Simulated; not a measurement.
# Thickness series of a CuAu/LiH/CuAu junction, part 2 of 6

How fast does the current through CuAu/LiH/CuAu fall with each added layer? Both electrodes are CuAu L1_0(001); the barrier is LiH rock salt(001) (non-polar). In the first transport cell, after relaxation, the nearest pair of electrode and barrier is Cu–H at 2.75 Å, at a slant, at the lower face and Cu–H at 2.75 Å, at a slant, at the upper one. All share a net of side 2.857 Å, which strains the lower electrode by -0.7 % and the barrier by +0.8 %, against typed lattice constants near PBE's. The first steps treat the bulk electrodes alone.

PBE DFT, plane waves, PAW files (the session's first sound run).

So far: Set-up; Layer spacing of the electrode.

**3. Relaxing the interfaces**

System of this step: CuAu/LiH/CuAu. The cell holds 16 atoms: 4 Au, 4 Cu, 4 H and 4 Li. Its edges and angles: a = 2.857 Å, b = 2.857 Å, c = 37.302 Å, α = 90.0°, β = 90.0°, γ = 90.0°. Vacuum lies along c.

The starting distances are typed guesses, too rough for a quantity that is exponential in distance. A short slab in vacuum serves: only the barrier and the layers next to it are taken over, and later cells can add or drop layers in the barrier's middle. The dipole correction removes the field that unlike faces would set up across the vacuum.

Input file input.yaml:

```yaml
crystal:
  lattice:
    - [2.857, 0.0, 0.0]
    - [0.0, 2.857, 0.0]
    - [0.0, 0.0, 37.3020666905]
  atoms:
    - { symbol: Au, position: [0.5, 0.5, 0.2144653289] }
    - { symbol: Cu, position: [0.0, 0.0, 0.2629656205] }
    - { symbol: Au, position: [0.5, 0.5, 0.3114659122] }
    - { symbol: Cu, position: [0.0, 0.0, 0.3599662038] }
    - { symbol: H, position: [0.5, 0.0, 0.4198024134] }
    - { symbol: Li, position: [0.0, 0.5, 0.4198024134] }
    - { symbol: H, position: [0.0, 0.5, 0.4732674711] }
    - { symbol: Li, position: [0.5, 0.0, 0.4732674711] }
    - { symbol: H, position: [0.5, 0.0, 0.5267325289] }
    - { symbol: Li, position: [0.0, 0.5, 0.5267325289] }
    - { symbol: H, position: [0.0, 0.5, 0.5801975866] }
    - { symbol: Li, position: [0.5, 0.0, 0.5801975866] }
    - { symbol: Cu, position: [0.5, 0.5, 0.6400337962] }
    - { symbol: Au, position: [0.0, 0.0, 0.6885340878] }
    - { symbol: Cu, position: [0.5, 0.5, 0.7370343795] }
    - { symbol: Au, position: [0.0, 0.0, 0.7855346711] }
kpoints:
  mp_grid: { grid: [8, 8, 1] }
scf:
  occupations: { method: fermi_dirac, width: 0.1 }
  max_iter: 150
hamiltonian:
  xc: pbe
efield:
  axis: 3
  dipole_correction: true
relax:
  f_tol: 0.04
  max_steps: 60
output:
  forces: true
```

The run is started by

```sh
$ dft run input.yaml --threads 4 --pin off --max-ram 10240MiB --backend cpu --events-out ev --progress --plain --runs-dir out
```

Numbers of over 12 decimals in the logs are rounded to 6 here.

The program printed:

```text
[...]
Crystal: 16 atoms, lattice volume = 304.476 Å³
Basis set: ecut = 420 eV, 5961 PW (Γ), exchange–correlation on 40×40×500 points (8 copies of the dense FFT grid, shifted against one another)
Bands: 101, of which v1, the nominal top of the filled ones, is band 84 counted from 1 (83 counted from 0)
Symmetry: 4 space group operations
k-points: 25 of 64
[...]
SCF iter   1: F=—  HF=-79981.506681 eV  |F-HF|=—  |Δ(HF+E_count)|=         —  Δρ=3.14e-3  dr2=3.39e-1  ethr=1.77e-3  p=0.000 e·Å  D=9.22e-14 V/Å  ΔV_dip=-0.00 eV  dr2_dipole=3.84e-8  V_vac-E_F(+/−)=4.81/4.80 eV  ⟨swp⟩=7.4  Hψ=10472  notcnv=0  defer=66
efield: sawtooth ramp at fractional position 0.9500 (placed from the atoms, in the widest stretch of the axis that holds none; the zero of the levels goes with the place), width 0.1000; the density the first Hamiltonian is built on has a dipole p = 0.000 e·Å; the dipole correction subtracts the counter field D = 9.22e-14 V/Å, which shifts the + side's vacuum level by -0.00 eV against the − side's; the planar-averaged density in the ramp window peaks in size at 5.1e-5 e/Å³
[...]
SCF iter   2: F=—  HF=-79981.494391 eV  |F-HF|=—  |Δ(HF+E_count)|=   1.23e-2  Δρ=3.87e-3  dr2=7.60e-2  ethr=2.02e-4  p=-0.000 e·Å  D=-4.82e-6 V/Å  ΔV_dip=0.00 eV  dr2_dipole=1.37e-7  V_vac-E_F(+/−)=5.04/5.04 eV  ⟨swp⟩=2.1  Hψ=3286  notcnv=0  defer=151
[...]
SCF iter   6: F=-79981.482476 eV  HF=-79981.482481 eV  |F-HF|=5.68e-6  |Δ(HF+E_count)|=   3.22e-5  Δρ=8.80e-5  dr2=1.89e-5  ethr=2.38e-8  p=-0.000 e·Å  D=-3.03e-7 V/Å  ΔV_dip=0.00 eV  dr2_dipole=4.57e-10  V_vac-E_F(+/−)=4.98/4.98 eV  ⟨swp⟩=3.9  Hψ=10358  notcnv=0
SCF 1 converged in 6 iterations: F = -79981.482476 eV  dr2 = 1.89e-5
[...]
relax step   1: F+E_penalty+E_count = -79981.48247551 eV  Δ(F+E_penalty+E_count) = +0.000e0 eV  max|allowed force component| = 3.126e-1 eV/Å  Δτ_max = 0.0000 Å  (6 SCF iters, dr2 threshold 4.00e-5 eV, accepted)
[...]
SCF iter   1: F=—  HF=-79981.517252 eV  |F-HF|=—  |Δ(HF+E_count)|=         —  Δρ=3.29e-3  dr2=9.86e-2  ethr=5.86e-5  p=-0.000 e·Å  D=-3.03e-7 V/Å  ΔV_dip=0.00 eV  dr2_dipole=1.65e-10  V_vac-E_F(+/−)=4.95/4.95 eV  ⟨swp⟩=1.6  Hψ=7664  notcnv=0  defer=160
efield: sawtooth ramp at fractional position 0.9500 (handed on by an earlier solve), width 0.1000; the density the first Hamiltonian is built on has a dipole p = -0.000 e·Å; the dipole correction subtracts the counter field D = -3.03e-7 V/Å, which shifts the + side's vacuum level by +0.00 eV against the − side's; the planar-averaged density in the ramp window peaks in size at 6.8e-6 e/Å³
[...]
SCF iter   2: F=—  HF=-79981.507402 eV  |F-HF|=—  |Δ(HF+E_count)|=   9.85e-3  Δρ=1.39e-3  dr2=1.77e-2  ethr=5.86e-5  p=0.000 e·Å  D=1.86e-7 V/Å  ΔV_dip=-0.00 eV  dr2_dipole=2.02e-10  V_vac-E_F(+/−)=4.92/4.92 eV  ⟨swp⟩=2.0  Hψ=3691  notcnv=0  defer=160
[...]
SCF iter   7: F=-79981.503980 eV  HF=-79981.503979 eV  |F-HF|=1.10e-6  |Δ(HF+E_count)|=   6.46e-7  Δρ=1.87e-5  dr2=7.76e-7  ethr=3.64e-9  p=-0.000 e·Å  D=-7.30e-8 V/Å  ΔV_dip=0.00 eV  dr2_dipole=2.35e-12  V_vac-E_F(+/−)=4.96/4.96 eV  ⟨swp⟩=4.0  Hψ=7815  notcnv=0
SCF 2 converged in 7 iterations: F = -79981.503980 eV  dr2 = 7.76e-7
[...]
relax step   2: F+E_penalty+E_count = -79981.50397981 eV  Δ(F+E_penalty+E_count) = -2.150e-2 eV  max|allowed force component| = 1.177e-1 eV/Å  Δτ_max = 0.0670 Å  (7 SCF iters, dr2 threshold 6.11e-6 eV, accepted)
SCF iter   1: F=—  HF=-79981.533450 eV  |F-HF|=—  |Δ(HF+E_count)|=         —  Δρ=3.78e-3  dr2=8.64e-2  ethr=5.13e-4  p=-0.000 e·Å  D=-7.30e-8 V/Å  ΔV_dip=0.00 eV  dr2_dipole=4.72e-10  V_vac-E_F(+/−)=4.98/4.98 eV  ⟨swp⟩=4.2  Hψ=5525  notcnv=0  defer=155
[...]
SCF iter   8: F=-79981.517728 eV  HF=-79981.517728 eV  |F-HF|=3.55e-8  |Δ(HF+E_count)|=   1.40e-7  Δρ=5.82e-6  dr2=6.92e-8  ethr=5.95e-11  p=0.000 e·Å  D=2.51e-8 V/Å  ΔV_dip=-0.00 eV  dr2_dipole=2.02e-11  V_vac-E_F(+/−)=4.96/4.96 eV  ⟨swp⟩=4.0  Hψ=10922  notcnv=0
SCF 3 converged in 8 iterations: F = -79981.517728 eV  dr2 = 6.92e-8
relax step   3: F+E_penalty+E_count = -79981.51772846 eV  Δ(F+E_penalty+E_count) = -1.375e-2 eV  max|allowed force component| = 3.676e-2 eV/Å  Δτ_max = 0.0464 Å  (8 SCF iters, accepted)
SCF iter   1: F=—  HF=-79981.540120 eV  |F-HF|=—  |Δ(HF+E_count)|=         —  Δρ=4.43e-3  dr2=6.97e-2  ethr=6.00e-4  p=0.000 e·Å  D=2.51e-8 V/Å  ΔV_dip=-0.00 eV  dr2_dipole=6.25e-13  V_vac-E_F(+/−)=4.96/4.96 eV  ⟨swp⟩=4.3  Hψ=5672  notcnv=0  defer=165
[...]
SCF iter   9: F=-79981.520976 eV  HF=-79981.520976 eV  |F-HF|=2.54e-8  |Δ(HF+E_count)|=   1.18e-7  Δρ=2.49e-6  dr2=1.18e-8  ethr=5.95e-11  p=-0.000 e·Å  D=-7.48e-9 V/Å  ΔV_dip=0.00 eV  dr2_dipole=8.93e-13  V_vac-E_F(+/−)=4.95/4.95 eV  ⟨swp⟩=4.5  Hψ=8088  notcnv=0
SCF 4 converged in 9 iterations: F = -79981.520976 eV  dr2 = 1.18e-8
relax step   4: F+E_penalty+E_count = -79981.52097585 eV  Δ(F+E_penalty+E_count) = -3.247e-3 eV  max|allowed force component| = 1.106e-2 eV/Å  Δτ_max = 0.0561 Å  (9 SCF iters, accepted)
SCF converged after 9 iterations
Free energy (F): -79981.520976 eV
[...]
Internal energy: -79981.431841 eV  (E = F + TS)
E sigma→0 (E₀):  -79981.476408 eV
Entropy (-TS):   -0.089135 eV (-5.571 meV/atom)
Fermi energy:    5.698996 eV
Dipole field:    D = 0.000001 V/Å  (p = 0.000002 e·Å, saw-weighted, corrected)
Work function:   Φ+ = 4.9519 eV   Φ− = 4.9519 eV
Levels:          The Fermi level and band energies are counted from a zero that moves with the ramp; work functions are not
[...]
--- Forces (eV/Å), atoms counted from 1 ---
  atom   1  Au     0.00000000     0.00000000    -0.00788976
  atom   2  Cu     0.00000000     0.00000000     0.00009126
  atom   3  Au     0.00000000     0.00000000    -0.00160733
  atom   4  Cu     0.00000000     0.00000000    -0.00423199
  atom   5  H      0.00000000     0.00000000    -0.00843504
  atom   6  Li     0.00000000     0.00000000     0.01072734
  atom   7  H      0.00000000     0.00000000     0.00580206
  atom   8  Li     0.00000000     0.00000000    -0.01105540
  atom   9  H      0.00000000     0.00000000    -0.00580303
  atom  10  Li     0.00000000     0.00000000     0.01105660
  atom  11  H      0.00000000     0.00000000     0.00843517
  atom  12  Li     0.00000000     0.00000000    -0.01072890
  atom  13  Cu     0.00000000     0.00000000     0.00422636
  atom  14  Au     0.00000000     0.00000000     0.00160713
  atom  15  Cu     0.00000000     0.00000000    -0.00008931
  atom  16  Au     0.00000000     0.00000000     0.00789077
  max |Σ_I F_I| component: 4.07e-6 eV/Å
--- Relaxed structure (4 steps of the walk, 4 accepted, 0 SCFs on fresh bases) ---
  F+E_penalty+E_count = -79981.52097585 eV   max|allowed force component| = 1.106e-2 eV/Å
  atoms:
    - { symbol: Au, position: [0.5, 0.5, 0.211358] }
    - { symbol: Cu, position: [0.0, 0.0, 0.259062] }
    - { symbol: Au, position: [0.5, 0.5, 0.309030] }
    - { symbol: Cu, position: [0.0, 0.0, 0.356368] }
    - { symbol: H, position: [0.5, 0.0, 0.419412] }
    - { symbol: Li, position: [0.0, 0.5, 0.420203] }
    - { symbol: H, position: [0.0, 0.5, 0.473317] }
    - { symbol: Li, position: [0.5, 0.0, 0.473372] }
    - { symbol: H, position: [0.5, 0.0, 0.526683] }
    - { symbol: Li, position: [0.0, 0.5, 0.526628] }
    - { symbol: H, position: [0.0, 0.5, 0.580588] }
    - { symbol: Li, position: [0.5, 0.0, 0.579797] }
    - { symbol: Cu, position: [0.5, 0.5, 0.643632] }
    - { symbol: Au, position: [0.0, 0.0, 0.690970] }
    - { symbol: Cu, position: [0.5, 0.5, 0.740938] }
    - { symbol: Au, position: [0.0, 0.0, 0.788642] }
```

It took 76 s on 4 threads of Arm Neoverse V1, shared host; peak memory 1.2 GiB; 4.9 min of CPU time.

Step by step:

| step | energy less that of the first step (eV) | largest force component (eV/Å) |
| --- | --- | --- |
| 1 | 0.0000 | 0.3126 |
| 2 | -0.0215 | 0.1177 |
| 3 | -0.0353 | 0.0368 |
| 4 | -0.0385 | 0.0111 |

The run keeps the 4 symmetry operations that it works with, so distortions that break them were not tested.

The atoms that moved most (Å):

| atom | dx | dy | dz | length |
| --- | --- | --- | --- | --- |
| Cu2 | 0.000 | 0.000 | -0.146 | 0.146 |
| Cu15 | 0.000 | 0.000 | 0.146 | 0.146 |
| Cu13 | 0.000 | 0.000 | 0.134 | 0.134 |
| Cu4 | 0.000 | 0.000 | -0.134 | 0.134 |
| Au1 | 0.000 | 0.000 | -0.116 | 0.116 |
| Au16 | 0.000 | 0.000 | 0.116 | 0.116 |
| Au14 | 0.000 | 0.000 | 0.091 | 0.091 |
| Au3 | 0.000 | 0.000 | -0.091 | 0.091 |

Numbers from this step:

- free energy: -79981.5210 eV
- Fermi energy: 5.699 eV
- work function, upper face: 4.952 eV
- work function, lower face: 4.952 eV
- dipole moment: 1.72e-6 e·Å
- dipole field: 1.02e-6 V/Å

The largest force component on a free atom ends at 0.011 eV/Å. The work functions of the outer faces are 4.95 and 4.95 eV.

(Part 2 of 6 ends here.)

[Logs are printed without paths, hosts, clocks, repeated set-up lines and the standing remarks that a program may print on its own settings, such as how far it seeks lower states.]

[Hosts, paths, dates, database ids (printed as entryN), source tags and the programs' standing remarks are cut or masked in the printed files.]
